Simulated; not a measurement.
# Stack of F-AlN-H chair under Sc2CCl2 MXene, unshifted in a perpendicular field, part 2 of 3

Aim: how the stack of F-AlN-H chair under Sc2CCl2 MXene, unshifted screens a field along its normal, and what the field does to its bands. A positive field points along +c.

Plane-wave DFT, PBE-D3(BJ), built-in PAW (the session's first sound run).

So far. Step 2 (Relaxation): The lattice constant a goes from 3.197 to 3.324 Å.

In doubt: Bader basins on short bonds can need a finer grid (step 3), which would bear on Bader charges.

## 3. Single point, field 0, start network

A sawtooth potential applies the field, turning back in the middle of the vacuum. With the dipole correction the typed value is the field outside the slab. The induced dipole is small, so the SCF threshold is tight.

The cell differs from the one that the last finished run ended in (c 55.769 → 30.300 Å).

input.yaml

```yaml
crystal:
  lattice:
    - [3.3241561563, 0.0, 0.0]
    - [-1.6620780781, 2.8788036775, 0.0]
    - [0.0, 0.0, 30.2999838278]
  atoms:
    - { symbol: H, position: [0.6666666667, 0.3333333333, 0.2970298615] }
    - { symbol: "N", position: [0.6666666667, 0.3333333333, 0.3310695223] }
    - { symbol: Al, position: [0.3333333333, 0.6666666667, 0.3506337146] }
    - { symbol: F, position: [0.3333333333, 0.6666666667, 0.4049097841] }
    - { symbol: Cl, position: [0.3333333333, 0.6666666667, 0.5092144232] }
    - { symbol: Sc, position: [0.6666666667, 0.3333333333, 0.5645587487] }
    - { symbol: C, position: [0.0, 0.0, 0.6060148016] }
    - { symbol: Sc, position: [0.3333333333, 0.6666666667, 0.6468647364] }
    - { symbol: Cl, position: [0.6666666667, 0.3333333333, 0.7029701385] }
kpoints:
  mp_grid: { grid: [18, 18, 1] }
  band_path:
    path: [[0, 0, 0], [0.5, 0, 0], [0.33333333, 0.33333333, 0], [0, 0, 0]]
    npoints: 16
hamiltonian:
  xc: pbe
  dispersion: d3bj
scf:
  occupations: { method: fermi_dirac, width: 0.05 }
  convergence: { dr2_threshold: 1.0e-10 }
efield:
  axis: 3
  dipole_correction: true
  ramp_position: 0.97
  ramp_width: 0.06
  amplitude: 0
output:
  dos: { projected: true, e_range: [-6, 5] }
  bader: true
  write_potential: true
  write_density: true
  volumetric_format: npy
  elf: true
```

Run with:

```console
$ dft run input.yaml --threads 2 --pin off --max-ram 3072MiB --backend cpu --events-out ev --progress --plain --runs-dir out
```

Numbers of over 12 decimals in the logs are rounded to 6 here.

The log of the run:

```text
[...]
Crystal: 9 atoms, lattice volume = 289.959 Å³
Basis set: ecut = 420 eV, 5777 PW (Γ)
Bands: 37, of which v1, the nominal top of the filled ones, is band 28 counted from 1 (27 counted from 0)
Symmetry: 6 space group operations
[...]
k-points: 37 of 324 (time reversal used)
[...]
SCF iter   1: F=—  HF=-8440.080816 eV  |F-HF|=—  |Δ(HF+E_count)|=         —  Δρ=2.82e-3  dr2=3.07e-1  ethr=1.77e-3  p=-0.169 e·Å  D=-1.06e-1 V/Å  ΔV_dip=3.20 eV  dr2_dipole=8.38e-2  V_vac-E_F(+/−)=5.97/2.77 eV  ⟨swp⟩=6.8  Hψ=6231  notcnv=0  defer=19
efield: sawtooth ramp at fractional position 0.9700 (set: `efield.ramp_position`, or a place that a band, a saddle search or an elastic batch's reference lends), width 0.0600; the density the first Hamiltonian is built on has a dipole p = -0.169 e·Å; the dipole correction subtracts the counter field D = -1.06e-1 V/Å, which shifts the + side's vacuum level by +3.20 eV against the − side's; the planar-averaged density in the ramp window peaks in size at 5.0e-6 e/Å³
[...]
SCF iter   2: F=—  HF=-8440.017367 eV  |F-HF|=—  |Δ(HF+E_count)|=   6.34e-2  Δρ=3.19e-3  dr2=3.76e-1  ethr=5.48e-4  p=-0.263 e·Å  D=-1.64e-1 V/Å  ΔV_dip=4.97 eV  dr2_dipole=2.51e-1  V_vac-E_F(+/−)=6.15/1.18 eV  ⟨swp⟩=3.2  Hψ=2434  notcnv=0  defer=107
[...]
SCF iter  15: F=-8439.996288 eV  HF=-8439.996288 eV  |F-HF|=5.46e-12  |Δ(HF+E_count)|=  1.49e-10  Δρ=5.76e-8  dr2=1.29e-11  ethr=1.00e-12  p=-0.217 e·Å  D=-1.35e-1 V/Å  ΔV_dip=4.10 eV  dr2_dipole=2.66e-13  V_vac-E_F(+/−)=5.83/1.72 eV  ⟨swp⟩=13.5  Hψ=4594  notcnv=0
SCF 1 converged in 15 iterations: F = -8439.996288 eV  dr2 = 1.29e-11
[...]
NSCF: frozen V_eff on 49 k-points
efield: sawtooth ramp at fractional position 0.9700 (kept from the solve that this one continues, or follows in the run), width 0.0600; the density the first Hamiltonian is built on has a dipole p = -0.217 e·Å; the dipole correction subtracts the counter field D = -1.35e-1 V/Å, which shifts the + side's vacuum level by +4.10 eV against the − side's; the planar-averaged density in the ramp window peaks in size at 2.5e-6 e/Å³
[...]
SCF converged after 15 iterations
Free energy (F): -8439.996288 eV
[...]
Internal energy: -8439.989512 eV  (E = F + TS)
E sigma→0 (E₀):  -8439.992900 eV
Entropy (-TS):   -0.006775 eV (-0.753 meV/atom)
Fermi energy:    1.045001 eV
Dipole field:    D = -0.135429 V/Å  (p = -0.217013 e·Å, saw-weighted, corrected)
Work function:   Φ+ = 5.8273 eV   Φ− = 1.7237 eV
Levels:          The Fermi level and band energies are counted from a zero that moves with the ramp; work functions are not
[...]
--- Band table (eV; the first three rows and the last of 37) ---
  k-point 0: bands = [... 24 lower, -1.0414, -0.1314, 0.8531, 1.0634, 1.0634, 2.4003, 3.3699, 3.5958, ... 5 higher]
  k-point 1: bands = [... 24 lower, -1.0626, -0.1013, 0.9353, 0.9600, 1.0318, 2.4861, 3.4465, 3.5490, ... 5 higher]
  k-point 2: bands = [... 24 lower, -1.1234, -0.0558, 0.6310, 0.9546, 1.2247, 2.7259, 3.3285, 3.6736, ... 5 higher]
  k-point 36: bands = [... 24 lower, -2.3606, -0.6541, -0.6378, 0.2345, 4.0396, 4.5133, 4.5408, 5.2947, ... 5 higher]
--- Bader charges: 9 sites ---
  site symbol  charge [e]  shift [e]
     0      H      0.2954     0.0041
     1      N     -1.9358     0.0038
     2     Al      2.4419     0.0016
     3      F     -0.8464     0.0013
     4     Cl     -0.6679     0.0002
     5     Sc      1.7258     0.0005
     6      C     -2.0405     0.0004
     7     Sc      1.7198     0.0004
     8     Cl     -0.6922     0.0002
  estimated error of the sums over rays = 5.6e-4 e
```

It took 90 s on 2 threads of Arm Neoverse V1, shared host; peak memory 0.82 GiB.

The column dr2 measures how far the density is from self-consistency, as an energy; F and HF (Harris–Foulkes) agree once it is small.

Numbers from this step:

```
energy at zero smearing        : -8439.9929 eV
work function, upper face      : 5.827 eV
work function, lower face      : 1.724 eV
dipole along the normal        : -0.2170 e·Å
step between the vacuum levels : 4.104 eV
```

Running mean over a fixed 2.7 Å (it still follows the layers) of the planar mean; the ramp of the sawtooth is left out. The electron's electrostatic potential energy less the Fermi level by z:

```
z (Å)  electron's electrostatic potential energy less the Fermi level (eV)
  3.5                                                                 1.72
  4.0                                                                 1.72
  4.5                                                                 1.71
  5.0                                                                 1.70
  5.5                                                                 1.68
  6.0                                                                 1.65
  6.5                                                                 1.60
  7.0                                                                 1.50
  7.5                                                                 1.21
  8.0                                                                0.633
  8.5                                                               -0.525
  9.0                                                                -2.87
  9.5                                                                -4.59
 10.0                                                                -5.54
 10.5                                                                -5.32
 11.0                                                                -4.96
 11.5                                                                -2.80
 12.0                                                                0.146
 12.5                                                                 2.39
 13.0                                                                 3.71
 13.5                                                                 4.32
 14.0                                                                 3.49
 14.5                                                                 1.22
 15.0                                                               -0.706
 15.5                                                                -3.06
 16.0                                                                -6.02
 16.5                                                                -6.97
 17.0                                                                -6.66
 17.5                                                                -6.80
 18.0                                                                -7.18
 18.5                                                                -7.32
 19.0                                                                -6.95
 19.5                                                                -6.67
 20.0                                                                -6.81
 20.5                                                                -6.77
 21.0                                                                -4.44
 21.5                                                                -1.75
 22.0                                                              -0.0206
 22.5                                                                 2.12
 23.0                                                                 4.44
 23.5                                                                 5.56
 24.0                                                                 5.78
 24.5                                                                 5.82
 25.0                                                                 5.83
 25.5                                                                 5.83
 26.0                                                                 5.83
 26.5                                                                 5.83
 27.0                                                                 5.83
```

The density of states has structure finer than the step of the table below, so its rows give means over 0.25 eV, whole bins alone (the curve runs from -6 to 1.99 eV). Peaks (eV: height): -4.460: 14.2, -4.320: 12.3, -3.930: 15.0, -3.710: 13.2, -3.600: 13.8, -3.520: 12.4, -1.040: 15.4.

Density of states against energy, zero at the Fermi level; means over each step:

```
energy (eV)  density of states (states/eV a cell)
      -5.75                                  1.41
      -5.50                                  2.54
      -5.25                                  5.09
      -5.00                                  5.24
      -4.75                                  7.49
      -4.50                                  8.84
      -4.25                                  7.81
      -4.00                                  8.82
      -3.75                                  9.55
      -3.50                                  6.71
      -3.25                                  2.56
      -3.00                                  3.23
      -2.75                                  4.68
      -2.50                                  3.57
      -2.25                                  1.94
      -2.00                                  2.03
      -1.75                                  2.53
      -1.50                                  1.58
      -1.25                                  1.95
      -1.00                                  7.86
      -0.75                                  2.99
      -0.50                                  2.40
      -0.25                                  2.36
       0.00                                 0.463
       0.25                                 0.306
       0.50                                 0.346
       0.75                                 0.767
       1.00                                  1.22
       1.25                                  1.49
       1.50                                  1.63
       1.75                                  2.07
```

Projected DOS per atom over height of the atomic layer and energy from the Fermi level. Layers: H N Al F Cl Sc C Sc Cl from below.

Values in states/eV, 22 rows by 9 columns, each cell a mean:
```
0.07 0.12 0.18 0.01 0.05 0.63 0.07 0.63 0.05
0.07 0.10 0.14 0.00 0.03 0.41 0.05 0.40 0.03
0.06 0.09 0.10 0.00 0.03 0.39 0.03 0.38 0.02
0.06 0.08 0.09 0.00 0.01 0.16 0.01 0.15 0.01
0.05 0.07 0.08 0.00 0.00 0.00 0.00 0.00 0.00
0.04 0.05 0.06 0.00 0.05 0.09 0.28 0.10 0.04
0.00 0.00 0.00 0.00 0.10 0.48 1.41 0.50 0.09
0.00 0.00 0.00 0.00 0.07 0.57 1.72 0.58 0.06
0.00 0.00 0.00 0.00 0.35 0.99 2.96 1.03 0.31
0.00 0.00 0.00 0.00 0.08 0.27 0.86 0.27 0.08
0.00 0.00 0.00 0.00 0.24 0.38 1.44 0.41 0.21
0.00 0.00 0.00 0.00 0.73 0.14 0.19 0.11 0.52
0.00 0.00 0.00 0.00 1.72 0.22 0.06 0.20 1.57
0.00 0.00 0.00 0.00 1.63 0.19 0.05 0.20 1.81
0.00 0.00 0.00 0.01 1.47 0.17 0.05 0.11 1.08
0.00 0.52 0.02 0.62 3.32 0.49 0.25 0.39 2.86
0.00 1.07 0.05 3.52 1.63 0.29 0.21 0.37 2.40
0.03 1.10 0.18 4.07 0.99 0.18 0.10 0.20 1.23
0.02 1.39 0.32 1.87 1.69 0.29 0.09 0.28 1.76
0.01 1.14 0.31 1.87 0.61 0.11 0.04 0.14 0.84
0.02 0.69 0.23 2.15 0.07 0.01 0.00 0.00 0.01
0.01 0.57 0.20 0.49 0.01 0.00 0.00 0.00 0.00
```
Columns: height of the atomic layer (Å) from 9 to 21.3 (not evenly spaced); rows upwards: energy from the Fermi level (eV) from -5.96 to 1.96.

The electronic bands at the labelled points (eV, zero at the Fermi level):

```
  point  band 25  band 26  band 27  band 28  band 29  band 30  band 31  band 32
      Γ    -2.09    -1.18    -0.19     0.02     0.02     1.36     2.32     2.55
halfway    -2.43    -1.27    -1.02    -0.27     1.15     1.49     2.69     3.26
      M    -2.73    -2.06    -0.93    -0.31     0.70     2.57     3.77     3.93
halfway    -3.32    -1.97    -1.04    -0.87     1.73     3.38     3.91     4.00
      K    -3.41    -1.70    -1.68    -0.81     2.99     3.47     3.50     4.25
halfway    -2.70    -1.35    -1.07    -0.60     1.52     2.07     2.49     3.12
      Γ    -2.09    -1.18    -0.19     0.02     0.02     1.36     2.32     2.55
```

ELF in the ca plane at fractional y = 0.333, with atoms of H and N and Sc and Cl within 0.2 Å of it. It is the smooth field of the valence electrons, not physical close to the nuclei.

Values, 5 rows by 16 columns, each cell a mean:
```
0.77 0.44 0.08 0.05 0.04 0.28 0.24 0.52 0.29 0.22 0.34 0.82 0.79 0.26 0.01 0.00
0.47 0.50 0.01 0.00 0.00 0.03 0.23 0.46 0.32 0.14 0.52 0.59 0.84 0.38 0.02 0.00
0.77 0.45 0.08 0.05 0.04 0.28 0.24 0.54 0.28 0.21 0.35 0.82 0.79 0.27 0.01 0.00
0.43 0.22 0.42 0.24 0.17 0.71 0.57 0.16 0.61 0.31 0.12 0.38 0.27 0.04 0.00 0.00
0.41 0.21 0.43 0.25 0.18 0.73 0.59 0.16 0.62 0.30 0.11 0.35 0.24 0.03 0.00 0.00
```
Columns run along c (16.0 Å, from fractional 0.32 to 0.85 of the cell), rows up along a (3.3 Å). Atoms in or near the plane, at fractional coordinates: N at (0.33, 0.67), Sc at (0.56, 0.67), Cl at (0.70, 0.67).

Electrostatic potential energy in the ca plane at fractional y = 0.333, with atoms of H and N and Sc and Cl within 0.2 Å of it. With pseudopotentials it is smooth inside the atoms' cores, unlike the true potential.

Ten even steps from '0' (-52 eV) to '9' (8 eV), each cell a mean:
```
99999999888888899999999999998765678988888766
99999998776226899999999999998520268999888411
99999998313004899999999999987400047899987200
99999998544015899999999999997510057899887300
99999998888667899999999999998643478998888643
99999999998888889999999999988877788988788888
99999999998877789999999999888888898887778899
99999999998877789999999998888988998887678899
99999999999887889999999999888888888887778889
```
Columns run along c (16.0 Å, from fractional 0.19 to 0.72 of the cell; values clipped at the 3rd and 97th percentile), rows up along a (3.3 Å). Atoms in or near the plane, at fractional coordinates: H at (0.30, 0.67), N at (0.33, 0.67), Sc at (0.56, 0.67), Cl at (0.70, 0.67).

Valence density in the ca plane at fractional y = 0.333, with atoms of H and N and Sc and Cl within 0.2 Å of it. It is the smooth field of the valence electrons, not physical close to the nuclei.

Values in e/Å³, 5 rows by 16 columns, each cell a mean:
```
1.2 0.3 0.0 0.0 0.0 0.1 0.3 2.1 0.5 0.1 0.3 1.1 0.6 0.0 0.0 0.0
3.1 0.6 0.0 0.0 0.0 0.0 0.6 6.0 1.1 0.1 0.4 1.2 1.0 0.0 0.0 0.0
1.3 0.3 0.0 0.0 0.0 0.1 0.3 2.2 0.5 0.1 0.3 1.2 0.6 0.0 0.0 0.0
0.2 0.1 0.2 0.1 0.0 0.3 0.3 0.2 0.3 0.4 0.2 0.2 0.1 0.0 0.0 0.0
0.2 0.1 0.2 0.1 0.0 0.3 0.3 0.2 0.3 0.4 0.2 0.2 0.1 0.0 0.0 0.0
```
Columns run along c (16.0 Å, from fractional 0.32 to 0.85 of the cell), rows up along a (3.3 Å). Atoms in or near the plane, at fractional coordinates: N at (0.33, 0.67), Sc at (0.56, 0.67), Cl at (0.70, 0.67).

The work function of the upper face is 5.83 eV.

## 4. Atoms held, field 0.05 V/Å

input.yaml, as its differences from that of step 3:

```diff
@@ -31,6 +31,4 @@
   ramp_width: 0.06
-  amplitude: 0
+  amplitude: 0.05
 output:
-  dos: { projected: true, e_range: [-6, 5] }
-  bader: true
   write_potential: true
@@ -38,2 +36 @@
   volumetric_format: npy
-  elf: true
```

The log of the run:

```text
[...]
Crystal: 9 atoms, lattice volume = 289.959 Å³
Basis set: ecut = 420 eV, 5777 PW (Γ)
Bands: 37, of which v1, the nominal top of the filled ones, is band 28 counted from 1 (27 counted from 0)
Symmetry: 6 space group operations
[...]
k-points: 37 of 324 (time reversal used)
[...]
k-point 0: bands = [... 24 lower, -1.0618, -0.1541, 0.8122, 1.0379, 1.0379, 2.2560, 3.2155, 3.5718, ... 5 higher]
  k-point 1: bands = [... 24 lower, -1.0831, -0.1241, 0.9081, 0.9188, 1.0062, 2.3393, 3.2957, 3.5240, ... 5 higher]
  k-point 2: bands = [... 24 lower, -1.1443, -0.0788, 0.6050, 0.9287, 1.1775, 2.5721, 3.3037, 3.5320, ... 5 higher]
  k-point 36: bands = [... 24 lower, -2.3866, -0.6809, -0.6648, 0.2084, 4.0160, 4.4892, 4.5152, 5.2715, ... 5 higher]
[key lines of the parts left out:]
SCF converged after 26 iterations
Free energy (F): -8439.986454 eV
Fermi energy:    1.014457 eV
Dipole field:    D = -0.109935 V/Å  (p = -0.176162 e·Å, saw-weighted, corrected)
```

The job ended after 61 s (2 threads; peak memory 0.8 GiB; 2 min of CPU time).

The dipole is -0.176 e·Å, 0.0409 e·Å from its value without field.

## 5. Atoms held, field -0.05 V/Å

input.yaml, as its differences from that of step 4:

```diff
@@ -31,3 +31,3 @@
   ramp_width: 0.06
-  amplitude: 0.05
+  amplitude: -0.05
 output:
```

The log of the run:

```text
[...]
Crystal: 9 atoms, lattice volume = 289.959 Å³
Basis set: ecut = 420 eV, 5777 PW (Γ)
Bands: 37, of which v1, the nominal top of the filled ones, is band 28 counted from 1 (27 counted from 0)
Symmetry: 6 space group operations
[...]
k-points: 37 of 324 (time reversal used)
[...]
k-point 0: bands = [... 24 lower, -1.0243, -0.1125, 0.8914, 1.0851, 1.0851, 2.5326, 3.5304, 3.6166, ... 5 higher]
  k-point 1: bands = [... 24 lower, -1.0454, -0.0824, 0.9575, 0.9997, 1.0536, 2.6209, 3.5684, 3.6050, ... 5 higher]
  k-point 2: bands = [... 24 lower, -1.1057, -0.0366, 0.6532, 0.9767, 1.2689, 2.8681, 3.3496, 3.8003, ... 5 higher]
  k-point 36: bands = [... 24 lower, -2.3384, -0.6311, -0.6147, 0.2568, 4.0593, 4.5335, 4.5626, 5.3140, ... 5 higher]
[key lines of the parts left out:]
SCF converged after 24 iterations
Free energy (F): -8440.008142 eV
Fermi energy:    1.071905 eV
Dipole field:    D = -0.160402 V/Å  (p = -0.257030 e·Å, saw-weighted, corrected)
```

Elapsed: 60 s, on 2 threads; peak memory 0.8 GiB.

The dipole is -0.257 e·Å, -0.0400 e·Å from its value without field.

## 6. Atoms held, field 0.1 V/Å

input.yaml, as its differences from that of step 5:

```diff
@@ -29,5 +29,5 @@
   dipole_correction: true
-  ramp_position: 0.97
-  ramp_width: 0.06
-  amplitude: -0.05
+  ramp_position: 0.9578
+  ramp_width: 0.1079
+  amplitude: 0.1
 output:
```

The log of the run:

```text
[...]
Crystal: 9 atoms, lattice volume = 289.959 Å³
Basis set: ecut = 420 eV, 5777 PW (Γ)
Bands: 37, of which v1, the nominal top of the filled ones, is band 28 counted from 1 (27 counted from 0)
Symmetry: 6 space group operations
[...]
k-points: 37 of 324 (time reversal used)
[...]
k-point 0: bands = [... 24 lower, -1.1506, -0.2456, 0.7038, 0.9436, 0.9436, 2.0915, 3.1657, 3.4792, ... 5 higher]
  k-point 1: bands = [... 24 lower, -1.1720, -0.2157, 0.8043, 0.8177, 0.9117, 2.1762, 3.2474, 3.4304, ... 5 higher]
  k-point 2: bands = [... 24 lower, -1.2335, -0.1707, 0.5101, 0.8339, 1.0626, 2.4126, 3.2100, 3.4874, ... 5 higher]
  k-point 36: bands = [... 24 lower, -2.4813, -0.7766, -0.7607, 0.1134, 3.9236, 4.3962, 4.4207, 5.1795, ... 5 higher]
[key lines of the parts left out:]
SCF converged after 22 iterations
Free energy (F): -8439.978655 eV
Fermi energy:    0.915149 eV
Dipole field:    D = -0.084044 V/Å  (p = -0.134673 e·Å, saw-weighted, corrected)
```

Elapsed: 56 s, on 2 threads; peak memory 0.8 GiB.

The dipole is -0.135 e·Å, 0.0823 e·Å from its value without field.

(Continued in part 3 of 3.)

[Logs are printed without paths, hosts, clocks, repeated set-up lines and the standing remarks that a program may print on its own settings, such as how far it seeks lower states.]

[Hosts, paths, dates, database ids (printed as entryN), source tags and the programs' standing remarks are cut or masked in the printed files.]

[Maps of the electrostatic potential energy from the program leave out the sawtooth potential of an applied field or a dipole correction, so their vacuum need not be flat; planar profiles and work functions include it.]
